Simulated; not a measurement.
# Simulated STM of Ir(110)-(2x1)-Ag surface alloy, part 2 of 2

Wanted: filled- and empty-state images of Ir(110)-(2x1)-Ag surface alloy.

Plane-wave DFT, PBE-D3(BJ), built-in PAW (the session's first sound run).

So far, work function, upper face (eV): step 2 (relaxation) 4.67; step 3 (band densities for the images) 4.66.

## 4. The same run with other settings

A run with a changed input: it repeats the earlier run that gave the images with kpoints.mp_grid.grid from [16, 12, 1] to [4, 3, 1]; its output block differs too.

File input.yaml:

```yaml
crystal:
  lattice:
    - [3.84, 0.0, 0.0]
    - [0.0, 5.4305800795, 0.0]
    - [0.0, 0.0, 22.7945800795]
  atoms:
    - { symbol: Ir, position: [0.0, 0.0, 0.3728956607] }
    - { symbol: Ir, position: [0.0, 0.5, 0.3728956607] }
    - { symbol: Ir, position: [0.5, 0.25, 0.4324556533] }
    - { symbol: Ir, position: [0.5, 0.75, 0.4324556533] }
    - { symbol: Ir, position: [0.0, 0.0, 0.4903684069] }
    - { symbol: Ir, position: [0.0, 0.5, 0.4889244723] }
    - { symbol: Ir, position: [0.5, 0.2489236123, 0.5515021102] }
    - { symbol: Ir, position: [0.5, 0.7510763877, 0.5515021102] }
    - { symbol: Ir, position: [0.0, 0.0, 0.6046621485] }
    - { symbol: Ag, position: [0.0, 0.5, 0.6207605822] }
kpoints:
  mp_grid: { grid: [4, 3, 1] }
hamiltonian:
  xc: pbe
  dispersion: d3bj
scf:
  occupations: { method: fermi_dirac, width: 0.05 }
  convergence: { dr2_threshold: 1.0e-09 }
  n_extra_bands: 22
efield:
  axis: 3
  dipole_correction: true
  ramp_position: 0.97
  ramp_width: 0.06
output:
  band_densities: [{ e_range: [-0.4, 0] }, { e_range: [0, 0.4] }]
  write_potential: true
  write_density: true
  volumetric_format: npy
```

Started as:

```sh
> dft run input.yaml --threads 4 --pin off --max-ram 6144MiB --backend cpu --events-out ev --progress --plain --runs-dir out
```

Run time: 14 s. Hardware: 4 threads of Arm Neoverse V1, shared host; peak memory 1.3 GiB.

```tsv
quantity	this run	earlier run	difference
work function, upper face (eV)	4.654	4.665	-0.010
work function, lower face (eV)	4.909	4.898	0.011
dipole along the normal (e·Å)	0.02932	0.02693	0.0024
decay constant at -0.4 V (Å⁻¹)	1.131	1.181	-0.049
corrugation at -0.4 V, setpoint from 3 Å (Å)	0.3071	0.3716	-0.064
decay constant at +0.4 V (Å⁻¹)	1.104	1.088	0.015
corrugation at +0.4 V, setpoint from 3 Å (Å)	0.3877	0.4039	-0.016
```

What moves beyond 0.01 in its unit (for the dipole 0.5 % and 5e-5 e·Å, for corrugations under 0.1 Å a tenth of their size): dipole along the normal (+0.00239 e·Å), corrugation at -0.4 V, setpoint from 3 Å (-0.0644 Å), decay constant at -0.4 V (-0.0493 Å⁻¹), corrugation at +0.4 V, setpoint from 3 Å (-0.0162 Å) and decay constant at +0.4 V (+0.0152 Å⁻¹), among others.

The change shows in the results, which are not taken further.

## 5. The same run with other settings

This step: plane-wave DFT, PBE-D3(BJ), built-in PAW; Tersoff-Hamann images, but for the change named below.

Another changed input: it repeats the earlier run that gave the images with accuracy to high and hamiltonian.pseudopotentials to kind: nc, accuracy: standard; its output block differs too.

Changes to input.yaml since step 4:

```diff
@@ -17,3 +17,3 @@
 kpoints:
-  mp_grid: { grid: [4, 3, 1] }
+  mp_grid: { grid: [16, 12, 1] }
 hamiltonian:
@@ -21,2 +21,3 @@
   dispersion: d3bj
+  pseudopotentials: { kind: nc, accuracy: standard }
 scf:
@@ -35 +36,2 @@
   volumetric_format: npy
+accuracy: high
```

Wall time 20 min (4 threads); peak memory 5.7 GiB.

Numbers from this step:

* energy at zero smearing: -32418.2071 eV
* work function, upper face: 4.667 eV
* work function, lower face: 4.903 eV
* dipole along the normal: 0.02723 e·Å
* decay constant at -0.4 V: 1.180 Å⁻¹
* step between the vacuum levels: -0.2363 eV

Tip height over the top atom over a1 and a2. Constant current at the density 7.247e-05 e/Å^3, sample bias -0.4 V.

Ten even steps from '_' (2.82 Å) to '@' (3.20 Å):
```
++++++++====----::::..........::::----====++++++
++++++++====----::..............::----====++++++
++++++++====--::::....______....::::--====++++++
++++++++====--::::..__________..::::--====++++++
******++++==--::::..__________..::::--==++++****
********++====--::..__________..::--====++******
######****++==--::..__________..::--==++****####
%%%%####****++==::....______....::==++****####%%
%%%%%%%%##**++==--::..______..::--==++**##%%%%%%
@@@@@@%%####**++--::....__....::--++**####%%@@@@
@@@@@@%%%%##**++==::..........::==++**##%%%%@@@@
@@@@@@@@%%##**++==--::......::--==++**##%%@@@@@@
@@@@@@%%%%##**++==::..........::==++**##%%%%@@@@
@@@@@@%%####**++--::....__....::--++**####%%@@@@
%%%%%%%%##**++==--::..______..::--==++**##%%%%%%
%%%%####****++==::....______....::==++****####%%
######****++==--::..__________..::--==++****####
********++====--::..__________..::--====++******
******++++==--::::..__________..::::--==++++****
++++++++====--::::..__________..::::--====++++++
++++++++====--::::....______....::::--====++++++
++++++++====----::..............::----====++++++
++++++++====----::::..........::::----====++++++
++++++++====----::::..........::::----====++++++
```
Columns: a1 from 0 to 0.958; rows upwards: a2 from 0 to 0.958.

Tip height over the top atom over a1 and a2. Constant current at the density 1.356e-04 e/Å^3, sample bias +0.4 V.

Ten even steps from '0' (2.76 Å) to '9' (3.17 Å):
```
999988766544444566788999
999987765543334556778999
998887665433333456678889
888877654332223345677888
888776544322222344567788
777766543221112234566777
777665433211011233456677
777665432110001123456677
777665432100000123456677
777665432100000123456677
777665432100000123456677
777665432100000123456677
777665432100000123456677
777665432100000123456677
777665432100000123456677
777665432110001123456677
777665433211011233456677
777766543221112234566777
888776544322222344567788
888877654332223345677888
998887665433333456678889
999987765543334556778999
999988766544444566788999
999988766544444566788999
```
Columns: a1 from 0 to 0.958; rows upwards: a2 from 0 to 0.958.

```tsv
quantity	this run	earlier run	difference
work function, upper face (eV)	4.667	4.665	0.0024
work function, lower face (eV)	4.903	4.898	0.0050
dipole along the normal (e·Å)	0.02723	0.02693	3.0e-4
decay constant at -0.4 V (Å⁻¹)	1.180	1.181	-7.9e-4
corrugation at -0.4 V, setpoint from 3 Å (Å)	0.3731	0.3716	0.0016
decay constant at +0.4 V (Å⁻¹)	1.088	1.088	-4.7e-5
corrugation at +0.4 V, setpoint from 3 Å (Å)	0.4080	0.4039	0.0041
```

What moves beyond 0.01 in its unit (for the dipole 0.5 % and 5e-5 e·Å, for corrugations under 0.1 Å a tenth of their size): dipole along the normal (+0.000298 e·Å).

## 6. Outcome

```yaml
work_function: 4.66 eV
filled_states_sample_bias_minus_0p05_v_setpoint_the_mean_density_at_3_a: corrugation 0.60 Å, highest over Ag
filled_states_sample_bias_minus_0p05_v_setpoint_the_mean_density_at_5_a: corrugation 0.20 Å, highest over Ag
filled_states_sample_bias_minus_0p4_v_setpoint_the_mean_density_at_3_a: corrugation 0.37 Å, highest over Ag
filled_states_sample_bias_minus_0p4_v_setpoint_the_mean_density_at_5_a: corrugation 0.13 Å, highest over Ag
filled_states_sample_bias_minus_1p2_v_setpoint_the_mean_density_at_3_a: corrugation 0.38 Å, highest over Ag
filled_states_sample_bias_minus_1p2_v_setpoint_the_mean_density_at_5_a: corrugation 0.14 Å, highest over Ag
empty_states_sample_bias_plus_0p05_v_setpoint_the_mean_density_at_3_a: corrugation 0.27 Å, highest over Ag
empty_states_sample_bias_plus_0p05_v_setpoint_the_mean_density_at_5_a: corrugation 0.061 Å, highest over Ag
empty_states_sample_bias_plus_0p4_v_setpoint_the_mean_density_at_3_a: corrugation 0.40 Å, highest over Ir
empty_states_sample_bias_plus_0p4_v_setpoint_the_mean_density_at_5_a: corrugation 0.10 Å, highest over Ir
empty_states_sample_bias_plus_1p2_v_setpoint_the_mean_density_at_3_a: corrugation 0.53 Å, highest over Ir
empty_states_sample_bias_plus_1p2_v_setpoint_the_mean_density_at_5_a: corrugation 0.20 Å, highest over Ir
```

What this shows: The bright spots lie over Ag in the filled states and over Ag or, by bias and height, over Ir in the empty states, with corrugations from 0.061 to 0.60 Å. Between 3 and 5 Å the density falls as exp(−2κz) with κ from 1.09 to 1.22 Å⁻¹, so the current drops by a factor of 8.8 to 12 per ångström. Windows of 0.1 eV or less hold few states of the mesh, so their images are sensitive to sampling. The Tersoff-Hamann model takes an s-wave tip and leaves out forces between tip and sample. The in-plane cell was held at the value typed in, not relaxed. Spin-orbit coupling is left out, which matters for the bands of elements this heavy.

[Logs are printed without paths, hosts, clocks, repeated set-up lines and the standing remarks that a program may print on its own settings, such as how far it seeks lower states.]

[Hosts, paths, dates, database ids (printed as entryN), source tags and the programs' standing remarks are cut or masked in the printed files.]
